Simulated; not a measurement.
# Pulling apart: 1,4-phenylene with thiolate ends, between Au (111) faces with adatoms, part 4 of 5

When does the contact break, and what does it conduct before?

DFT PBE, plane waves, PAW; relaxation of a junction, electrodes held but for their tips (the session's first sound run).

So far, conductance of the junction (G₀): step 3 (transmission between the leads, displacement -1.2 Å) 0.659; step 5 (displacement -0.6 Å) 0.522; step 7 (displacement 0 Å) 0.430.

### 8. Relaxation of the scattering region, displacement 0.5 Å

This step: DFT PBE, plane waves, PAW; relaxation of a junction, electrodes held but for their tips.

The electrodes are moved to a displacement of 0.5 Å, starting from the last relaxed geometry, with the added length put in thirds behind each tip atom and into one gap between the tips; the free atoms then relax.

The cell differs from the one that the last finished run ended in (c 22.406 → 22.906 Å).

The input, input.yaml:

```yaml
crystal:
  lattice:
    - [8.8246926292, 0.0, 0.0]
    - [4.4123463146, 7.6424079975, 0.0]
    - [0.0, 0.0, 22.9059468315]
  atoms:
    - { symbol: Au, position: [0.833333333, 0.833333333, 0.0] }
    - { symbol: Au, position: [0.833333333, 0.166666667, 0.0] }
    - { symbol: Au, position: [0.833333333, 0.5, 0.0] }
    - { symbol: Au, position: [0.166666667, 0.833333333, 0.0] }
    - { symbol: Au, position: [0.166666667, 0.166666667, 0.0] }
    - { symbol: Au, position: [0.166666667, 0.5, 0.0] }
    - { symbol: Au, position: [0.5, 0.833333333, 0.0] }
    - { symbol: Au, position: [0.5, 0.166666667, 0.0] }
    - { symbol: Au, position: [0.5, 0.5, 0.0] }
    - { symbol: Au, position: [0.944444444, 0.944444444, 0.104853867] }
    - { symbol: Au, position: [0.944444444, 0.277777778, 0.104853867] }
    - { symbol: Au, position: [0.944444444, 0.611111111, 0.104853867] }
    - { symbol: Au, position: [0.277777778, 0.944444444, 0.104853867] }
    - { symbol: Au, position: [0.277777778, 0.277777778, 0.104853867] }
    - { symbol: Au, position: [0.277777778, 0.611111111, 0.104853867] }
    - { symbol: Au, position: [0.611111111, 0.944444444, 0.104853867] }
    - { symbol: Au, position: [0.611111111, 0.277777778, 0.104853867] }
    - { symbol: Au, position: [0.611111111, 0.611111111, 0.104853867] }
    - { symbol: Au, position: [0.055555556, 0.055555556, 0.209707736] }
    - { symbol: Au, position: [0.055555556, 0.388888889, 0.209707736] }
    - { symbol: Au, position: [0.055555556, 0.722222222, 0.209707736] }
    - { symbol: Au, position: [0.388888889, 0.055555556, 0.209707736] }
    - { symbol: Au, position: [0.388888889, 0.388888889, 0.209707736] }
    - { symbol: Au, position: [0.388888889, 0.722222222, 0.209707736] }
    - { symbol: Au, position: [0.722222222, 0.055555556, 0.209707736] }
    - { symbol: Au, position: [0.722222222, 0.388888889, 0.209707736] }
    - { symbol: Au, position: [0.722222222, 0.722222222, 0.209707736] }
    - { symbol: Au, position: [0.49916898, 0.493103369, 0.31066856] }
    - { symbol: S, position: [0.538328175, 0.288661666, 0.380838961] }
    - { symbol: C, position: [0.516884936, 0.408305217, 0.444338293] }
    - { symbol: C, position: [0.66668692, 0.390104619, 0.472985847] }
    - { symbol: C, position: [0.649970703, 0.480386706, 0.531431462] }
    - { symbol: C, position: [0.482891677, 0.591631551, 0.555457203] }
    - { symbol: C, position: [0.333117188, 0.609904859, 0.519486941] }
    - { symbol: C, position: [0.349766347, 0.51973218, 0.468306548] }
    - { symbol: S, position: [0.461312275, 0.711114217, 0.619033938] }
    - { symbol: H, position: [0.795239409, 0.304447354, 0.454134632] }
    - { symbol: H, position: [0.765076327, 0.467095602, 0.553742612] }
    - { symbol: H, position: [0.204606244, 0.69558838, 0.545588822] }
    - { symbol: H, position: [0.234504287, 0.533440803, 0.445958976] }
    - { symbol: Au, position: [0.501021668, 0.506763426, 0.689299472] }
    - { symbol: Au, position: [0.277777778, 0.277777778, 0.790292264] }
    - { symbol: Au, position: [0.277777778, 0.611111111, 0.790292264] }
    - { symbol: Au, position: [0.277777778, 0.944444444, 0.790292264] }
    - { symbol: Au, position: [0.611111111, 0.277777778, 0.790292264] }
    - { symbol: Au, position: [0.611111111, 0.611111111, 0.790292264] }
    - { symbol: Au, position: [0.611111111, 0.944444444, 0.790292264] }
    - { symbol: Au, position: [0.944444444, 0.277777778, 0.790292264] }
    - { symbol: Au, position: [0.944444444, 0.611111111, 0.790292264] }
    - { symbol: Au, position: [0.944444444, 0.944444444, 0.790292264] }
    - { symbol: Au, position: [0.388888889, 0.388888889, 0.895146133] }
    - { symbol: Au, position: [0.388888889, 0.722222222, 0.895146133] }
    - { symbol: Au, position: [0.388888889, 0.055555556, 0.895146133] }
    - { symbol: Au, position: [0.722222222, 0.388888889, 0.895146133] }
    - { symbol: Au, position: [0.722222222, 0.722222222, 0.895146133] }
    - { symbol: Au, position: [0.722222222, 0.055555556, 0.895146133] }
    - { symbol: Au, position: [0.055555556, 0.388888889, 0.895146133] }
    - { symbol: Au, position: [0.055555556, 0.722222222, 0.895146133] }
    - { symbol: Au, position: [0.055555556, 0.055555556, 0.895146133] }
kpoints:
  mp_grid: { grid: [2, 2, 1] }
scf:
  occupations: { method: fermi_dirac, width: 0.1 }
hamiltonian:
  xc: pbe
relax:
  constraints:
    - { sites: [0, 1, 2, 3, 4, 5, 6, 7, 8, 9, 10, 11, 12, 13, 14, 15, 16, 17, 18, 19, 20, 21, 22, 23, 24, 25, 26, 41, 42, 43, 44, 45, 46, 47, 48, 49, 50, 51, 52, 53, 54, 55, 56, 57, 58] }
  f_tol: 0.05
  max_steps: 45
```

Command:

```
$ dft run input.yaml --threads 16 --pin off --max-ram 61440MiB --backend cuda --events-out ev --progress --plain --runs-dir out --max-vram 78GiB
```

Numbers of over 12 decimals in the logs are rounded to 6 here.

The program printed:

```text
[...]
Crystal: 59 atoms, lattice volume = 1544.821 Å³
Basis set: ecut = 420 eV, 30191 PW (Γ), exchange–correlation on 120×120×320 points (8 copies of the dense FFT grid, shifted against one another)
Bands: 560, of which v1, the nominal top of the filled ones, is band 467 counted from 1 (466 counted from 0)
Symmetry: 1 space group operations
[...]
k-points: 4
[...]
- { symbol: C, position: [0.404528, 0.576941, 0.449094] }
    - { symbol: S, position: [0.319958, 0.659122, 0.619923] }
    - { symbol: H, position: [0.802357, 0.244479, 0.494644] }
    - { symbol: H, position: [0.668298, 0.364413, 0.590968] }
    - { symbol: H, position: [0.197661, 0.755422, 0.505341] }
    - { symbol: H, position: [0.331713, 0.635486, 0.409019] }
[...]
- { symbol: Au, position: [0.722222, 0.055555556, 0.895146] }
    - { symbol: Au, position: [0.055556, 0.388889, 0.895146] }
    - { symbol: Au, position: [0.055556, 0.722222, 0.895146] }
    - { symbol: Au, position: [0.055556, 0.055555556, 0.895146] }
```

Elapsed: 25 s, on 1 × NVIDIA GB200 with 16 threads of Arm Neoverse V2, shared host; peak memory 1.6 GiB.

Relaxation path:

| step | energy less that of the first step (eV) | largest force component (eV/Å) |
| --- | --- | --- |
| 1 | 0.0000 | 3.1446 |
| 2 | -0.6364 | 1.3855 |
| 3 | -0.7962 | 0.6964 |
| 4 | -0.8235 | 0.0596 |
| 5 | -0.8235 | 0.0597 |
| 6 | -0.8260 | 0.0371 |
| 7 | -0.8307 | 0.0715 |
| 8 | -0.8339 | 0.1899 |
| 9 | -0.8470 | 0.1317 |
| 10 | -0.8692 | 0.1136 |
| 11 | -0.8838 | 0.1586 |
| 12 | -0.8904 | 0.3226 |
| 13 | -0.9045 | 0.1169 |
| 14 | -0.9150 | 0.0291 |
| 15 | -0.9208 | 0.1483 |
| 16 | -0.9238 | 0.1682 |
| 17 | -0.9290 | 0.0622 |
| 18 | -0.9318 | 0.0122 |
| 19 | -0.9337 | 0.1015 |
| 20 | -0.9353 | 0.0520 |
| 21 | -0.9367 | 0.0062 |

The atoms that moved most (Å):

| atom | dx | dy | dz | length |
| --- | --- | --- | --- | --- |
| H38 | -1.307 | -0.785 | 0.853 | 1.747 |
| H40 | 1.308 | 0.780 | -0.846 | 1.742 |
| S29 | 1.481 | 0.399 | -0.018 | 1.534 |
| S36 | -1.477 | -0.397 | 0.020 | 1.529 |
| H37 | -0.202 | -0.458 | 0.928 | 1.054 |
| H39 | 0.203 | 0.457 | -0.922 | 1.049 |
| C32 | -0.734 | -0.439 | 0.446 | 0.965 |
| C35 | 0.736 | 0.437 | -0.440 | 0.962 |

The largest force component on a free atom ends at 0.006 eV/Å, under the limit of 0.05. 

### 9. Transmission between the leads, displacement 0.5 Å

This step: DFT PBE, plane waves, PAW; transmission of a junction between electrodes.

The transmission is computed for this geometry in the same way.

Changes to input.yaml since step 8:

```diff
@@ -33,16 +33,16 @@
     - { symbol: Au, position: [0.722222222, 0.722222222, 0.209707736] }
-    - { symbol: Au, position: [0.49916898, 0.493103369, 0.31066856] }
-    - { symbol: S, position: [0.538328175, 0.288661666, 0.380838961] }
-    - { symbol: C, position: [0.516884936, 0.408305217, 0.444338293] }
-    - { symbol: C, position: [0.66668692, 0.390104619, 0.472985847] }
-    - { symbol: C, position: [0.649970703, 0.480386706, 0.531431462] }
-    - { symbol: C, position: [0.482891677, 0.591631551, 0.555457203] }
-    - { symbol: C, position: [0.333117188, 0.609904859, 0.519486941] }
-    - { symbol: C, position: [0.349766347, 0.51973218, 0.468306548] }
-    - { symbol: S, position: [0.461312275, 0.711114217, 0.619033938] }
-    - { symbol: H, position: [0.795239409, 0.304447354, 0.454134632] }
-    - { symbol: H, position: [0.765076327, 0.467095602, 0.553742612] }
-    - { symbol: H, position: [0.204606244, 0.69558838, 0.545588822] }
-    - { symbol: H, position: [0.234504287, 0.533440803, 0.445958976] }
-    - { symbol: Au, position: [0.501021668, 0.506763426, 0.689299472] }
+    - { symbol: Au, position: [0.5037234337, 0.4995552254, 0.3034690025] }
+    - { symbol: S, position: [0.6800713525, 0.3408210968, 0.38006148] }
+    - { symbol: C, position: [0.5760112672, 0.4319794963, 0.4452028484] }
+    - { symbol: C, position: [0.6700070242, 0.3561622648, 0.4973257619] }
+    - { symbol: C, position: [0.5954910047, 0.4229627715, 0.550892443] }
+    - { symbol: C, position: [0.4240092574, 0.5679274498, 0.5547833521] }
+    - { symbol: C, position: [0.3300144019, 0.643744244, 0.502660542] }
+    - { symbol: C, position: [0.4045283706, 0.5769410413, 0.4490939702] }
+    - { symbol: S, position: [0.3199576092, 0.6591224611, 0.6199226016] }
+    - { symbol: H, position: [0.8023573977, 0.2444792799, 0.4946438081] }
+    - { symbol: H, position: [0.6682980489, 0.3644131009, 0.590968351] }
+    - { symbol: H, position: [0.1976610856, 0.7554218145, 0.5053410152] }
+    - { symbol: H, position: [0.3317131798, 0.6354857106, 0.4090187935] }
+    - { symbol: Au, position: [0.4962760248, 0.5004500472, 0.6965280245] }
     - { symbol: Au, position: [0.277777778, 0.277777778, 0.790292264] }
@@ -66,3 +66,3 @@
 kpoints:
-  mp_grid: { grid: [2, 2, 1] }
+  mp_grid: { grid: [4, 4, 1] }
 scf:
@@ -71,6 +71,10 @@
   xc: pbe
-relax:
-  constraints:
-    - { sites: [0, 1, 2, 3, 4, 5, 6, 7, 8, 9, 10, 11, 12, 13, 14, 15, 16, 17, 18, 19, 20, 21, 22, 23, 24, 25, 26, 41, 42, 43, 44, 45, 46, 47, 48, 49, 50, 51, 52, 53, 54, 55, 56, 57, 58] }
-  f_tol: 0.05
-  max_steps: 45
+output:
+  transmission:
+    leads: [[50, 8]]
+    e_range: [-0.42, 0.42]
+    de: 0.035
+    kmesh: [4, 4]
+  write_potential: true
+  write_density: true
+  volumetric_format: npy
```

The program printed:

```text
[...]
Crystal: 59 atoms, lattice volume = 1544.821 Å³
Basis set: ecut = 420 eV, 30191 PW (Γ)
Bands: 560, of which v1, the nominal top of the filled ones, is band 467 counted from 1 (466 counted from 0)
Symmetry: 1 space group operations
[...]
k-points: 10 of 16 (time reversal used)
[...]
transmission: 297 of 320 steps passed
[...]
SCF converged after 10 iterations
[...]
--- Transmission ---
  basis      : 595 plane waves across, 32 finite elements along
  points     : 10, standing for a mesh of 4 x 4
  on the GPU : 10 of these points
[...]
filled         : 50.0 meV under the level at which it is neutral
    channels       : 7.437500e0 a spin
[...]
junction   : crystal 0 to crystal 0, 0.50 to 21.01 Å
    transmission   : 5.784574e-1 a spin
[...]
resistance     : 1.3861e-2 Ω µm² beyond half of each lead's own
```

It took 1.9 min on 1 × NVIDIA GB200 with 16 threads; peak memory 9.3 GiB; 15 min of CPU time.

Transmission, one spin against energy, zero at the Fermi level:

energy (eV), transmission, one spin and a bar:
```
   -0.420      0.076 ##
   -0.385      0.088 ##
   -0.350      0.104 ##
   -0.315      0.125 ###
   -0.280      0.156 ####
   -0.245      0.206 ######
   -0.210      0.283 ########
   -0.175      0.407 ############
   -0.140      0.596 ##################
   -0.105      0.853 ##########################
   -0.070      0.975 ##############################
   -0.035      0.818 #########################
    0.000      0.579 #################
    0.035      0.405 ############
    0.070      0.232 ######
    0.105      0.167 ####
    0.140      0.114 ###
    0.175      0.087 ##
    0.210      0.068 #
    0.245      0.054 #
    0.280      0.045 #
    0.315      0.043 
    0.350      0.045 #
    0.385      0.043 
    0.420      0.029
```

The conductance is 0.580 G₀. The conductance is 1.3 times that of the last run that gave one. The lead's Hamiltonian steps by 41.2 meV, which the program calls too much for a lead. The largest term of the program's error estimate is 71 %, from the steps of its leads' Hamiltonians or their offsets.

### 10. Relaxation of the scattering region, displacement 1 Å

This step: DFT PBE, plane waves, PAW; relaxation of a junction, electrodes held but for their tips.

The electrodes are moved to a displacement of 1.0 Å, starting from the last relaxed geometry, with the added length put in thirds behind each tip atom and into one gap between the tips; the free atoms then relax.

The cell differs from the one that the last finished run ended in (c 22.906 → 23.406 Å).

The input, input.yaml:

```yaml
crystal:
  lattice:
    - [8.8246926292, 0.0, 0.0]
    - [4.4123463146, 7.6424079975, 0.0]
    - [0.0, 0.0, 23.4059468315]
  atoms:
    - { symbol: Au, position: [0.833333333, 0.833333333, 0.0] }
    - { symbol: Au, position: [0.833333333, 0.166666667, 0.0] }
    - { symbol: Au, position: [0.833333333, 0.5, 0.0] }
    - { symbol: Au, position: [0.166666667, 0.833333333, 0.0] }
    - { symbol: Au, position: [0.166666667, 0.166666667, 0.0] }
    - { symbol: Au, position: [0.166666667, 0.5, 0.0] }
    - { symbol: Au, position: [0.5, 0.833333333, 0.0] }
    - { symbol: Au, position: [0.5, 0.166666667, 0.0] }
    - { symbol: Au, position: [0.5, 0.5, 0.0] }
    - { symbol: Au, position: [0.944444444, 0.944444444, 0.102613969] }
    - { symbol: Au, position: [0.944444444, 0.277777778, 0.102613969] }
    - { symbol: Au, position: [0.944444444, 0.611111111, 0.102613969] }
    - { symbol: Au, position: [0.277777778, 0.944444444, 0.102613969] }
    - { symbol: Au, position: [0.277777778, 0.277777778, 0.102613969] }
    - { symbol: Au, position: [0.277777778, 0.611111111, 0.102613969] }
    - { symbol: Au, position: [0.611111111, 0.944444444, 0.102613969] }
    - { symbol: Au, position: [0.611111111, 0.277777778, 0.102613969] }
    - { symbol: Au, position: [0.611111111, 0.611111111, 0.102613969] }
    - { symbol: Au, position: [0.055555556, 0.055555556, 0.20522794] }
    - { symbol: Au, position: [0.055555556, 0.388888889, 0.20522794] }
    - { symbol: Au, position: [0.055555556, 0.722222222, 0.20522794] }
    - { symbol: Au, position: [0.388888889, 0.055555556, 0.20522794] }
    - { symbol: Au, position: [0.388888889, 0.388888889, 0.20522794] }
    - { symbol: Au, position: [0.388888889, 0.722222222, 0.20522794] }
    - { symbol: Au, position: [0.722222222, 0.055555556, 0.20522794] }
    - { symbol: Au, position: [0.722222222, 0.388888889, 0.20522794] }
    - { symbol: Au, position: [0.722222222, 0.722222222, 0.20522794] }
    - { symbol: Au, position: [0.503723434, 0.499555225, 0.304106967] }
    - { symbol: S, position: [0.680071353, 0.340821097, 0.379063269] }
    - { symbol: C, position: [0.576011267, 0.431979496, 0.442813081] }
    - { symbol: C, position: [0.670007024, 0.356162265, 0.493822541] }
    - { symbol: C, position: [0.595491005, 0.422962771, 0.553365623] }
    - { symbol: C, position: [0.424009257, 0.56792745, 0.557173414] }
    - { symbol: C, position: [0.330014402, 0.643744244, 0.499043358] }
    - { symbol: C, position: [0.404528371, 0.576941041, 0.446621081] }
    - { symbol: S, position: [0.319957609, 0.659122461, 0.620921153] }
    - { symbol: H, position: [0.802357398, 0.24447928, 0.491197879] }
    - { symbol: H, position: [0.668298049, 0.364413101, 0.592585425] }
    - { symbol: H, position: [0.197661086, 0.755421814, 0.508787269] }
    - { symbol: H, position: [0.33171318, 0.635485711, 0.407401994] }
    - { symbol: Au, position: [0.496276025, 0.500450047, 0.695890123] }
    - { symbol: Au, position: [0.277777778, 0.277777778, 0.79477206] }
    - { symbol: Au, position: [0.277777778, 0.611111111, 0.79477206] }
    - { symbol: Au, position: [0.277777778, 0.944444444, 0.79477206] }
    - { symbol: Au, position: [0.611111111, 0.277777778, 0.79477206] }
    - { symbol: Au, position: [0.611111111, 0.611111111, 0.79477206] }
    - { symbol: Au, position: [0.611111111, 0.944444444, 0.79477206] }
    - { symbol: Au, position: [0.944444444, 0.277777778, 0.79477206] }
    - { symbol: Au, position: [0.944444444, 0.611111111, 0.79477206] }
    - { symbol: Au, position: [0.944444444, 0.944444444, 0.79477206] }
    - { symbol: Au, position: [0.388888889, 0.388888889, 0.897386031] }
    - { symbol: Au, position: [0.388888889, 0.722222222, 0.897386031] }
    - { symbol: Au, position: [0.388888889, 0.055555556, 0.897386031] }
    - { symbol: Au, position: [0.722222222, 0.388888889, 0.897386031] }
    - { symbol: Au, position: [0.722222222, 0.722222222, 0.897386031] }
    - { symbol: Au, position: [0.722222222, 0.055555556, 0.897386031] }
    - { symbol: Au, position: [0.055555556, 0.388888889, 0.897386031] }
    - { symbol: Au, position: [0.055555556, 0.722222222, 0.897386031] }
    - { symbol: Au, position: [0.055555556, 0.055555556, 0.897386031] }
kpoints:
  mp_grid: { grid: [2, 2, 1] }
scf:
  occupations: { method: fermi_dirac, width: 0.1 }
hamiltonian:
  xc: pbe
relax:
  constraints:
    - { sites: [0, 1, 2, 3, 4, 5, 6, 7, 8, 9, 10, 11, 12, 13, 14, 15, 16, 17, 18, 19, 20, 21, 22, 23, 24, 25, 26, 41, 42, 43, 44, 45, 46, 47, 48, 49, 50, 51, 52, 53, 54, 55, 56, 57, 58] }
  f_tol: 0.05
  max_steps: 45
```

The program printed:

```text
[...]
Crystal: 59 atoms, lattice volume = 1578.542 Å³
Basis set: ecut = 420 eV, 30853 PW (Γ), exchange–correlation on 120×120×320 points (8 copies of the dense FFT grid, shifted against one another)
Bands: 560, of which v1, the nominal top of the filled ones, is band 467 counted from 1 (466 counted from 0)
Symmetry: 1 space group operations
[...]
k-points: 4
[...]
- { symbol: S, position: [0.325213, 0.625309, 0.621173] }
    - { symbol: H, position: [0.808687, 0.264171, 0.488479] }
    - { symbol: H, position: [0.684053, 0.354802, 0.585678] }
    - { symbol: H, position: [0.189930, 0.736878, 0.511615] }
    - { symbol: H, position: [0.314158, 0.646322, 0.414670] }
[...]
- { symbol: Au, position: [0.722222222, 0.055556, 0.897386031] }
    - { symbol: Au, position: [0.055556, 0.388889, 0.897386031] }
    - { symbol: Au, position: [0.055556, 0.722222222, 0.897386031] }
    - { symbol: Au, position: [0.055555556, 0.055556, 0.897386031] }
[key lines of the parts left out:]
SCF converged after 8 iterations
```

Run time: 9.8 s. Hardware: 1 × NVIDIA GB200 with 16 threads; peak memory 1.7 GiB; 28 s of CPU time.

The largest force component on a free atom ends at 0.043 eV/Å, under the limit of 0.05. 

[end of part 4 of 5]

[Logs are printed without paths, hosts, clocks, repeated set-up lines and the standing remarks that a program may print on its own settings, such as how far it seeks lower states.]

[Hosts, paths, dates, database ids (printed as entryN), source tags and the programs' standing remarks are cut or masked in the printed files.]
